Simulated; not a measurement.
# Calculated records

### Stack of 2H-WSSe under blue phosphorene, shifted by two thirds of the diagonal in a perpendicular field

The cell holds 5 atoms: 1 Se, 1 W, 1 S and 2 P. Cell: a = 3.230 Å, b = 3.230 Å, c = 26.151 Å, α = 90.0°, β = 90.0°, γ = 120.0°. Regions: layer 1: 2H-WSSe, 3 atoms (1 Se, 1 W and 1 S); layer 2: blue phosphorene, 2 atoms (2 P). Vacuum lies along c.

```
Se W S P
1.0
     3.22989    0.00000    0.00000
    -1.61495    2.79717    0.00000
     0.00000    0.00000   26.15139
Se W S P
1 1 1 2
Direct
  0.33333 0.66667 0.34415
  0.00000 0.00000 0.40974
  0.33333 0.66667 0.46855
  0.33333 0.66667 0.60803
  0.00000 0.00000 0.65585
```

```
method                                     : plane-wave DFT, PBE-D3(BJ), built-in PAW (and 1 further level or step)
program                                    : unnamed code
settings of one run                        : cutoff 420 eV, 18×18×1 k-mesh, smearing width 0.02585 eV, 2 layers, PAW set soft 2
cost                                       : 4 runs, 9.1 min in all on 2 threads of Intel Xeon at 2.50GHz (Skylake/Cascade Lake), shared host (the runs of this entry)
notes                                      : The program’s warnings: xc potential rough in thin density. Semilocal functionals give gaps that are too small, and excitons are not included. Spin-orbit coupling is left out, which matters for the bands of elements this heavy.
gap without field                          : 1.40 eV
ionisation energy, upper face              : 5.62 eV
electron affinity, upper face              : 4.22 eV
step between the vacuum levels             : 0.671 eV
equivalent conductor thickness, atoms held : 9.28 Å
```

The induced dipole equals that of a perfect conductor 9.28 Å thick, while the outer atoms lie 8.15 Å apart; an out-of-plane ε follows only once a thickness t is chosen, by 1 − 1/ε = 9.28 Å / t. The two faces differ: the vacuum level above lies 0.67 eV higher than the one below.

[Logs are printed without paths, hosts, clocks, repeated set-up lines and the standing remarks that a program may print on its own settings, such as how far it seeks lower states.]

[Hosts, paths, dates, database ids (printed as entryN), source tags and the programs' standing remarks are cut or masked in the printed files.]

[Maps of the electrostatic potential energy from the program leave out the sawtooth potential of an applied field or a dipole correction, so their vacuum need not be flat; planar profiles and work functions include it.]
